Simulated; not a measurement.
# How settings change the result for liquid (K,Li)2CO3 at 1000 K (114 atoms), part 2 of 3

Aim: see how far forces, energy, pressure and gap of liquid (K,Li)2CO3 at 1000 K (114 atoms) move when the settings change, and what each change costs. A setting counts as converged where the r.m.s. difference of forces stays under 1 % of the r.m.s. force.

Kohn-Sham DFT, PBE, PAW (set soft_2), plane waves.

The cell: 19 C, 57 O, 14 K and 24 Li. The network of bonds at the start is that of the classical potential that made the cell. The Brillouin zone is sampled at Γ only, in a cell whose shortest periodic width is 12 Å.

So far. Step 2 (Plane-wave single point): The r.m.s. force component of 2.5 eV/Å and the pressure of 6.4 GPa set the scale for the differences below.

## 3. Functional HSE06

HSE06 mixes in a quarter of exact exchange at short range, which counters self-interaction, at a higher cost.

This step: Kohn-Sham DFT, HSE06, PAW (set soft_2), plane waves.

Contents of input.yaml:

```yaml
crystal:
  lattice:
    - [11.7456, 0.0, 0.0]
    - [0.0, 11.7456, 0.0]
    - [0.0, 0.0, 11.7456]
  atoms:
    [... the 114 atom lines of step 2 ...]
kpoints:
  mp_grid: { grid: [1, 1, 1] }
hamiltonian:
  xc: hse06
scf:
  occupations: { method: fixed }
output:
  forces: true
  stress: true
  populations: true
  dos:
    method: { smearing: { sigma: 0.1 } }
    de: 0.1
    projected: { site_lists: { C: [C], K: [K], Li: [Li], O: [O] } }
  eigenvalues: true
```

The run is started by

```sh
$ dft run input.yaml --threads 4 --pin off --max-ram 8192MiB --backend cpu --events-out ev --progress --plain --runs-dir out
```

Numbers of over 12 decimals in the logs are rounded to 6 here.

What it wrote:

```text
Warning: output.stress: scf.convergence.dr2_threshold = 1e-7 eV (the SCF's general default) is looser than the 1.6e-9 eV advised for a printed stress (1e-10 eV for each atom of the cell: 114, of which 16 are counted). What an SCF threshold leaves in a stress goes as its square root, and in the free energy as the threshold itself, and one threshold admits the most on a small cell: [...]
Warning: output.stress: scf.exx.energy_threshold = 1e-6 eV is looser than the 1.6e-7 eV advised for a stress under a hybrid functional (1e-8 eV for each atom of the cell: 114, of which 16 are counted). Every SCF of the exchange loop can meet its threshold on dr2 while the loop round them stops early: [...]
exact exchange: scf.exx.singularity resolves to wigner_seitz, which cuts the screened interaction at the faces of the exchange supercell's Wigner-Seitz cell, so that each pair interacts once, at the shortest of its separations (the periodic images that this leaves out come, [...]
[...]
davidson cushion auto → on  (no smearing: the cushion is to keep the highest requested band from converging to the state above it; pin scf.eigensolver.cushion to override)
Crystal: 114 atoms, lattice volume = 1620.413 Å³
Basis set: ecut = 420 eV, 31559 PW (Γ), exchange–correlation on 160×160×160 points (8 copies of the dense FFT grid, shifted against one another)
Bands: 422, of which v1, the nominal top of the filled ones, is band 308 counted from 1 (307 counted from 0)
Symmetry: 1 space group operations
[...]
k-points: 1
[...]
SCF iter   1: F=—  HF=-63593.645273 eV  |F-HF|=—  |Δ(HF+E_count)|=         —  Δρ=3.16e-3  dr2=3.08e-1  ethr=1.77e-3  ⟨swp⟩=13.0  Hψ=2456  notcnv=0
[...]
iter 5 solved again at ethr=3.69e-8 eV; its pass at ethr=7.72e-7 eV (dr2=2.27e-4 eV) is discarded
SCF iter   5: F=-63593.646966 eV  HF=-63593.646761 eV  |F-HF|=2.05e-4  |Δ(HF+E_count)|=   6.47e-4  Δρ=1.55e-4  dr2=2.30e-4  ethr=3.69e-8  ⟨swp⟩=4.0  Hψ=2125  notcnv=0
SCF 1 stopped early in 5 iterations: F = -63593.646966 eV  dr2 = 2.30e-4
[...]
Exchange kernel: α = 0.2500, screened, ω = 0.2079 Å⁻¹, Wigner–Seitz truncation, v(0) = 972.2797 eV·Å³, q-mesh 1×1×1, nearest image of the exchange supercell L = 11.75 Å, pair-density grid 60×60×60, without the augmentation charges, whose exchange is taken in its separable form (sized by the pseudopotential files, [...]
Frozen-core exchange: fock
SCF iter   1: F=—  HF=-63596.618257 eV  |F-HF|=—  |Δ(HF+E_count)|=         —  Δρ=8.26e-3  dr2=9.42e-1  ethr=3.73e-7  ⟨swp⟩=12.0  Hψ=2777  notcnv=0
[...]
SCF iter   6: F=—  HF=-63596.504852 eV  |F-HF|=—  |Δ(HF+E_count)|=   7.51e-3  Δρ=4.07e-4  dr2=2.40e-3  ethr=5.05e-8  ⟨swp⟩=6.0  Hψ=1610  notcnv=0
SCF iter   7: F=-63596.504103 eV  HF=-63596.504126 eV  |F-HF|=2.35e-5  |Δ(HF+E_count)|=   7.26e-4  Δρ=7.04e-5  dr2=5.61e-5  ethr=5.05e-8  ⟨swp⟩=4.0  Hψ=1540  notcnv=0
SCF 2 stopped early in 7 iterations: F = -63596.504103 eV  dr2 = 5.61e-5
  Residual-converged pass: ⟨swp⟩=4.0  Hψ=1122  notcnv=0  max |occ|·‖R‖ = 6.1e-6 eV (tolerance 6.7e-6 eV)  dr2=5.62e-5  dr2_onsite=2.50e-6  max |Δocc| = 0.0e0
hybrid outer 1: dexx = +2.293e-1 eV, tail = 3.52e-4 eV
[...]
Frozen-core exchange: fock
SCF iter   1: F=—  HF=-63596.503267 eV  |F-HF|=—  |Δ(HF+E_count)|=         —  Δρ=7.26e-5  dr2=5.78e-5  ethr=2.86e-7  ⟨swp⟩=7.0  Hψ=1124  notcnv=0
[...]
SCF iter   5: F=—  HF=-63596.503258 eV  |F-HF|=—  |Δ(HF+E_count)|=   7.60e-8  Δρ=2.00e-6  dr2=3.82e-8  ethr=1.40e-11  ⟨swp⟩=13.0  Hψ=1481  notcnv=0
SCF iter   6: F=-63596.503258 eV  HF=-63596.503258 eV  |F-HF|=7.57e-10  |Δ(HF+E_count)|=   1.01e-8  Δρ=4.02e-7  dr2=2.45e-9  ethr=1.00e-11 (applied; sched 5.98e-12)  ⟨swp⟩=3.0  Hψ=956  notcnv=0
SCF 3 converged in 6 iterations: F = -63596.503258 eV  dr2 = 2.45e-9
[...]
hybrid outer 2: dexx = +6.718e-6 eV, tail = 5.71e-8 eV, Δε = 2.40e-3 eV (about 3.44e-5 eV left of the loop's levels), ΔF = 1.15e-2 eV/Å (tail 7.87e-4)
hybrid SCF converged: 2 outer / 13 inner (+5 warm-up), last move |dexx| = 6.72e-6 eV, tail = 5.71e-8 eV
Stability not checked: this state was not tested for a lower state beside it, because the functional holds exact exchange (a hybrid, or Hartree-Fock), whose exchange loop this test does not read (fock_operator; see scf.lower_state_search)
Free energy (F): -63596.503258 eV
Frozen-core exchange: fock
[...]
Internal energy: -63596.503258 eV  (E = F + TS)
E sigma→0 (E₀):  -63596.503258 eV
Fermi energy:    2.301884 eV
[...]
Σ components = -63596.503258   (vs F -63596.503258, Δ=-7.28e-12)
--- Forces (eV/Å), atoms counted from 1 ---
  atom   1  C      1.37635245    -2.81115935     0.16342858
  atom   2  O      1.33639951     2.72429630     2.10404774
  atom   3  O     -1.87768144    -0.10180567    -4.48582505
  atom   4  O     -0.88868996     0.26482439     1.39046294
[...]
atom 114  Li     0.33031557     0.50576400    -0.80014812
  max |Σ_I F_I| component: 4.11e-4 eV/Å
--- Stress (GPa, compression-positive) ---
        1.927362      -0.372892      -1.916053
       -0.372891       3.818206       0.106806
       -1.916051       0.106808       4.115390
  P = ⅓ Tr σ = 3.2870 GPa (32.870 kbar)
--- Band table (eV) ---
[...]
--- Löwdin populations: 114 sites ---
  site symbol       q [e]
     0      C      3.3104
     1      O      6.7022
     2      O      6.7287
[...]
113     Li      2.2306
  spilling = 0.009218 (of n_electrons = 616.000000)
```

It took 3.4 min on 4 threads of Intel Xeon 6975P-C (Granite Rapids), shared host; peak memory 5.5 GiB.

The program notes that the exchange threshold is loose for the stress and the SCF threshold is loose for the stress.

Forces differ from the reference by 425 meV/Å r.m.s., 17 % of their size; the pressure by -3.1 GPa and the gap by +1.7 eV. It took 3.4 min and 18 cycles; the reference's time can't be set against it, since the two runs asked for unlike analyses.

The run gave:

| Item | Value |
| --- | --- |
| free energy | -63596.5033 eV |
| free energy per atom | -557.8641 eV/atom |
| SCF cycles | 18 |
| pressure | 3.287 GPa |
| r.m.s. force component | 2.359 eV/Å |
| longest force | 11.96 eV/Å |
| Fermi energy | 2.302 eV |
| gap (highest filled to lowest empty level) | 3.446 eV |
| spilling of the projection | 0.009218 |

Length of the force by element and coordination:

```tsv
element	coordination	atoms	mean length of the force (eV/Å)	spread	least	most
C	all	19	5.27	2.20	1.25	10.2
K	all	14	0.554	0.228	0.311	0.911
K	3	2	0.454	0.0582	0.396	0.512
K	4	4	0.702	0.228	0.327	0.911
K	5	3	0.685	0.262	0.315	0.891
K	6	4	0.396	0.0808	0.311	0.490
K	7	1	0.398	0	0.398	0.398
Li	all	24	0.681	0.356	0.178	1.86
Li	3	2	0.49	0.0184	0.472	0.508
Li	4	9	0.675	0.285	0.178	1.16
Li	5	12	0.747	0.414	0.202	1.86
Li	6	1	0.316	0	0.316	0.316
O	all	57	4.03	2.44	0.519	12.0
O	2	1	7.11	0	7.11	7.11
O	3	11	4.36	2.51	1.28	8.91
O	4	27	4.05	2.55	0.713	12.0
O	5	18	3.62	2.09	0.519	9.13
```

Löwdin charges by element and coordination (they lack the spilled electrons, 0.050 e an atom on average):

```tsv
element	coordination	atoms	mean charge (e)	spread	least	most
C	all	19	0.704	0.0209	0.672	0.745
K	all	14	0.865	0.0108	0.848	0.890
K	3	2	0.876	0.0012	0.875	0.877
K	4	4	0.868	0.0146	0.848	0.890
K	5	3	0.855	0.0048	0.850	0.862
K	6	4	0.864	0.0047	0.858	0.871
K	7	1	0.864	0	0.864	0.864
Li	all	24	0.781	0.0153	0.760	0.826
Li	3	2	0.802	0.0243	0.777	0.826
Li	4	9	0.784	0.013	0.767	0.815
Li	5	12	0.777	0.0112	0.760	0.795
Li	6	1	0.762	0	0.762	0.762
O	all	57	-0.676	0.0453	-0.765	-0.577
O	2	1	-0.605	0	-0.605	-0.605
O	3	11	-0.663	0.0331	-0.735	-0.604
O	4	27	-0.679	0.0478	-0.765	-0.589
O	5	18	-0.683	0.0443	-0.751	-0.577
```

Density of states as counts of states in windows of 1 eV (from the Fermi level), total and the larger projections:

```tsv
from (eV)	to (eV)	total	O p	C p	O s
-10	-9	19.7	11.4	0.6	4.9
-9	-8	41.1	25.4	6.4	6.4
-8	-7	55.2	35.8	11.3	6.2
-7	-6	29.9	19.2	6.7	3.0
-6	-5	2.0	1.9	0.0	0.0
-5	-4	20.2	19.1	0.1	0.1
-4	-3	52.0	49.7	0.2	0.2
-3	-2	71.1	68.8	0.1	0.1
-2	-1	29.7	28.9	0.0	0.0
-1	0	13.8	13.5	0.0	0.0
0	1	1.2	1.2	0.0	0.0
1	3	0.0	0.0	0.0	0.0
3	4	3.0	0.5	0.5	0.3
4	5	12.7	2.0	2.2	0.7
```

With fixed occupations the program's Fermi level is the highest filled level; weight inside the gap is the broadening of levels at its edges.

Between -26 and -10 eV lie 200 more states.

The stored curve holds about 536 of the 616 electrons; the rest, give or take the few that broadening carries across the Fermi level, lie in deeper levels below its range.

The levels nearest the highest filled one (over half full), pooled over k-points and spins:

```tsv
level less the highest filled one (eV)	occupation
-0.772	2
-0.738	2
-0.591	2
-0.566	2
-0.501	2
0	2
3.45	0
3.98	0
4.42	0
4.56	0
4.71	0
4.81	0
```

## 4. Functional r2SCAN (500 eV)

The meta-GGA r2SCAN uses the kinetic energy density as well as the density and its gradient. Besides, the cutoff goes from 420 to 500 eV.

This step: Kohn-Sham DFT, r2SCAN, PAW (set soft_2), plane waves.

input.yaml, as its differences from that of step 3:

```diff
@@ -10,3 +10,3 @@
 hamiltonian:
-  xc: hse06
+  xc: r2scan
 scf:
@@ -18,3 +18,3 @@
   dos:
-    method: { smearing: { sigma: 0.1 } }
+    method: { smearing: { sigma: 0.15 } }
     de: 0.1
```

What it wrote:

```text
[...]
Crystal: 114 atoms, lattice volume = 1620.413 Å³
Basis set: ecut = 500 eV, 41155 PW (Γ), exchange–correlation on 360×360×360 points (64 copies of the dense FFT grid, shifted against one another)
Bands: 422, of which v1, the nominal top of the filled ones, is band 308 counted from 1 (307 counted from 0)
Symmetry: 1 space group operations
[...]
k-points: 1
[...]
SCF iter   1: F=—  HF=-63751.887222 eV  |F-HF|=—  |Δ(HF+E_count)|=         —  Δρ=8.71e-3  dr2=1.27e0  dr2_τ=1.16e1  ethr=1.77e-3  ⟨swp⟩=5.0  Hψ=1489  notcnv=0  defer=112
[...]
SCF iter  10: F=—  HF=-63753.798577 eV  |F-HF|=—  |Δ(HF+E_count)|=   3.79e-7  Δρ=3.26e-6  dr2=1.65e-7  dr2_τ=2.19e-8  ethr=1.62e-11  ⟨swp⟩=18.0  Hψ=2928  notcnv=0
SCF iter  11: F=-63753.798577 eV  HF=-63753.798577 eV  |F-HF|=1.36e-8  |Δ(HF+E_count)|=   4.25e-8  Δρ=7.18e-7  dr2=9.78e-9  dr2_τ=8.25e-10  ethr=1.62e-11  ⟨swp⟩=4.0  Hψ=1224  notcnv=0
SCF 1 converged in 11 iterations: F = -63753.798577 eV  dr2 = 9.78e-9
[...]
SCF converged after 11 iterations
Free energy (F): -63753.798577 eV
[...]
Internal energy: -63753.798577 eV  (E = F + TS)
E sigma→0 (E₀):  -63753.798577 eV
Fermi energy:    3.178356 eV
[...]
Σ components = -63753.798577   (vs F -63753.798577, Δ=0.00e0)
--- Forces (eV/Å), atoms counted from 1 ---
  atom   1  C      1.26782037    -2.71881113     0.20937285
  atom   2  O      1.05591461     2.35578733     1.94516981
  atom   3  O     -1.65316688    -0.13075984    -4.02912142
  atom   4  O     -0.62476829     0.54777444     1.01101980
[...]
atom 114  Li     0.33454485     0.48791745    -0.80777815
  max |Σ_I F_I| component: 2.47e-4 eV/Å
--- Stress (GPa, compression-positive) ---
        2.153352      -0.298048      -1.974522
       -0.298049       4.338919       0.115818
       -1.974525       0.115819       4.958628
  P = ⅓ Tr σ = 3.8170 GPa (38.170 kbar)
--- Band table (eV) ---
[...]
--- Löwdin populations: 114 sites ---
  site symbol       q [e]
     0      C      3.3266
     1      O      6.6949
     2      O      6.7206
[...]
113     Li      2.2336
  spilling = 0.009155 (of n_electrons = 616.000000)
```

The job ended after 32 s (4 threads; peak memory 4.7 GiB).

Forces differ from the reference by 231 meV/Å r.m.s., 9.3 % of their size; the pressure by -2.5 GPa and the gap by +0.42 eV. It took 32 s and 11 cycles; the reference's time can't be set against it, since the two runs asked for unlike analyses.

## 5. Accuracy high

The program's preset is set to high. The cutoff stays at 420 eV, so this doesn't test the plane-wave basis.

This step: Kohn-Sham DFT, PBE, PAW (set soft_2), plane waves.

input.yaml, the sections that differ from step 4:

```yaml
hamiltonian:
  xc: pbe
output:
  forces: true
  stress: true
  populations: true
  dos:
    method: { smearing: { sigma: 0.1 } }
    de: 0.1
    projected: { site_lists: { C: [C], K: [K], Li: [Li], O: [O] } }
  eigenvalues: true
accuracy: high
# crystal, kpoints, scf: as in step 4
```

What it wrote:

```text
[...]
Crystal: 114 atoms, lattice volume = 1620.413 Å³
Basis set: ecut = 420 eV, 31559 PW (Γ), exchange–correlation on 180×180×180 points (8 copies of the dense FFT grid, shifted against one another)
Bands: 422, of which v1, the nominal top of the filled ones, is band 308 counted from 1 (307 counted from 0)
Symmetry: 1 space group operations
[...]
k-points: 1
[...]
SCF iter   1: F=—  HF=-63593.641045 eV  |F-HF|=—  |Δ(HF+E_count)|=         —  Δρ=3.06e-3  dr2=3.03e-1  ethr=1.77e-3  ⟨swp⟩=5.0  Hψ=1469  notcnv=0  defer=112
[...]
SCF iter  12: F=—  HF=-63593.579391 eV  |F-HF|=—  |Δ(HF+E_count)|=   8.22e-9  Δρ=3.96e-7  dr2=2.31e-9  ethr=1.27e-12  ⟨swp⟩=2.0  Hψ=580  notcnv=0
SCF iter  13: F=-63593.579391 eV  HF=-63593.579391 eV  |F-HF|=7.28e-11  |Δ(HF+E_count)|=   1.02e-9  Δρ=1.54e-7  dr2=3.48e-10  ethr=1.00e-12  ⟨swp⟩=4.0  Hψ=1172  notcnv=0
SCF 1 converged in 13 iterations: F = -63593.579391 eV  dr2 = 3.48e-10
[...]
SCF converged after 13 iterations
Free energy (F): -63593.579391 eV
[...]
Internal energy: -63593.579391 eV  (E = F + TS)
E sigma→0 (E₀):  -63593.579391 eV
Fermi energy:    3.555044 eV
[...]
Σ components = -63593.579391   (vs F -63593.579391, Δ=0.00e0)
--- Forces (eV/Å), atoms counted from 1 ---
  atom   1  C      1.07136662    -2.61193799     0.36166757
  atom   2  O      0.80737033     1.99420789     1.75569444
  atom   3  O     -1.51318471    -0.11048041    -3.54312063
  atom   4  O     -0.42340535     0.81722084     0.63369535
[...]
atom 114  Li     0.31998291     0.48083071    -0.77993979
  max |Σ_I F_I| component: 1.77e-5 eV/Å
--- Stress (GPa, compression-positive) ---
        4.465935      -0.197749      -1.994463
       -0.197747       6.810465       0.095034
       -1.994461       0.095034       7.790585
  P = ⅓ Tr σ = 6.3557 GPa (63.557 kbar)
--- Band table (eV) ---
[...]
--- Löwdin populations: 114 sites ---
  site symbol       q [e]
     0      C      3.3709
     1      O      6.6711
     2      O      6.6978
[...]
113     Li      2.2437
  spilling = 0.009398 (of n_electrons = 616.000000)
```

Wall time 14 s (4 threads); peak memory 2.4 GiB.

Forces differ from the reference by 0.018 meV/Å r.m.s., 7.0e-4 % of their size, well within a tolerance of 1 %.

## 6. Cutoff 300 eV

A lower cutoff means fewer plane waves; the question is what that does to the forces. It goes from 420 to 300 eV.

input.yaml, the sections that differ from step 5:

```yaml
output:
  forces: true
  stress: true
  populations: intrinsic
  dos:
    method: { smearing: { sigma: 0.15 } }
    de: 0.1
    projected: { site_lists: { C: [C], K: [K], Li: [Li], O: [O] } }
  eigenvalues: true
basis:
  ecutwfc: "300 eV"
# crystal, kpoints, hamiltonian, scf: as in step 5
# accuracy: removed
```

What it wrote:

```text
Warning: basis.ecutwfc = 300 eV is below the records' recommended 420 eV, and the density's cutoff is lower with it unless basis.ecutrho_ratio is high enough to keep the records' density cutoff: compare with a run at a higher cutoff
[...]
Crystal: 114 atoms, lattice volume = 1620.413 Å³
Basis set: ecut = 300 eV, 19213 PW (Γ), exchange–correlation on 144×144×144 points (8 copies of the dense FFT grid, shifted against one another)
Bands: 422, of which v1, the nominal top of the filled ones, is band 308 counted from 1 (307 counted from 0)
Symmetry: 1 space group operations
[...]
k-points: 1
[...]
SCF iter   1: F=—  HF=-63564.407938 eV  |F-HF|=—  |Δ(HF+E_count)|=         —  Δρ=1.53e-2  dr2=1.06e0  ethr=1.77e-3  ⟨swp⟩=5.0  Hψ=1467  notcnv=0  defer=112
[...]
SCF iter  10: F=-63564.439121 eV  HF=-63564.439121 eV  |F-HF|=1.92e-8  |Δ(HF+E_count)|=   4.87e-8  Δρ=2.36e-6  dr2=9.39e-8  ethr=1.62e-11  ⟨swp⟩=16.0  Hψ=2942  notcnv=0
SCF 1 converged in 10 iterations: F = -63564.439121 eV  dr2 = 9.39e-8
[...]
SCF converged after 10 iterations
Free energy (F): -63564.439121 eV
[...]
Internal energy: -63564.439121 eV  (E = F + TS)
E sigma→0 (E₀):  -63564.439121 eV
Fermi energy:    3.553317 eV
[...]
--- Forces (eV/Å), atoms counted from 1 ---
  atom   1  C      1.03355980    -2.58455902     0.44304479
  atom   2  O      0.59856074     1.74596344     1.64066478
  atom   3  O     -1.42410242    -0.11078506    -3.25186688
  atom   4  O     -0.28545336     1.03673178     0.38282347
  atom   5  C     -0.31152881     1.87429245     0.75023334
  atom   6  O     -2.56934694     0.14267239     4.33422214
  atom   7  O     -2.68922122     3.42370015    -3.20270328
  atom   8  O      4.60693376    -5.64991125    -1.83347801
  atom   9  C     -2.08196467     0.06278560     3.83735529
  atom  10  O      0.81469303     0.36191363    -0.55840225
  atom  11  O     -1.13412477     2.13145448     0.58003696
  atom  12  O      2.33172987    -2.08496470    -4.55777286
  atom  13  C     -3.04015786    -1.28276841    -2.46029065
  atom  14  O      2.04515369    -0.28529433    -6.06340221
[...]
atom 113  Li    -0.19482334    -0.00029448     0.28277267
  atom 114  Li     0.31931977     0.48625190    -0.78471302
  max |Σ_I F_I| component: 7.99e-5 eV/Å
--- Stress (GPa, compression-positive) ---
        4.915747      -0.140247      -1.943797
       -0.140246       7.303562       0.101767
       -1.943795       0.101766       8.522386
  P = ⅓ Tr σ = 6.9139 GPa (69.139 kbar)
--- Band table (eV) ---
[...]
--- intrinsic populations: 114 sites ---
  site symbol       q [e]
     0      C      3.3976
     1      O      6.7555
     2      O      6.7859
[...]
113     Li      2.2419
  spilling = -0.000000 (of n_electrons = 616.000000)
```

The job ended after 8.4 s (4 threads; peak memory 1.6 GiB; 31 s of CPU time).

The program notes that the cutoff lies under the one recommended for these potentials.

Forces differ from the reference by 109 meV/Å r.m.s., 4.4 % of their size, over a tolerance of 1 %; the energy by +256 meV/atom, the pressure by +0.56 GPa and the gap by -0.0074 eV. The setting is coarser than the default on purpose.

## 7. All settings compared

Each row is set against the plane-wave reference (Kohn-Sham DFT, PBE, PAW (set soft_2), plane waves; r.m.s. force component 2.49 eV/Å). Energies are set beside the reference only for runs with its functional, potentials and electron count. The program adds a Pulay correction for the finite basis to its stress, so pressure follows the cutoff otherwise than in a code without one. Times are for 4 threads of Intel Xeon 6975P-C (Granite Rapids), shared host. The reference's time includes ELF and grids, which some other runs skip.

```tsv
run	Δ force, r.m.s. (meV/Å)	share of r.m.s. force (%)	Δ energy (meV/atom)	Δ pressure (GPa)	Δ gap (eV)	cycles	time	host memory (GiB)
reference	-	-	-	-	-	10	13 s	2.2
functional HSE06	425	17.1	-	-3.07	1.67	18	3.4 min	5.5
functional r2SCAN (500 eV)	231	9.28	-	-2.54	0.421	11	32 s	4.7
accuracy high	0.018	7.0e-4	0	0	-1.0e-4	13	14 s	2.4
cutoff 300 eV	109	4.38	256	0.558	-0.0074	10	8.4 s	1.6
```

(Continued in part 3 of 3.)

[Logs are printed without paths, hosts, clocks, repeated set-up lines and the standing remarks that a program may print on its own settings, such as how far it seeks lower states.]

[Hosts, paths, dates, database ids (printed as entryN), source tags and the programs' standing remarks are cut or masked in the printed files.]
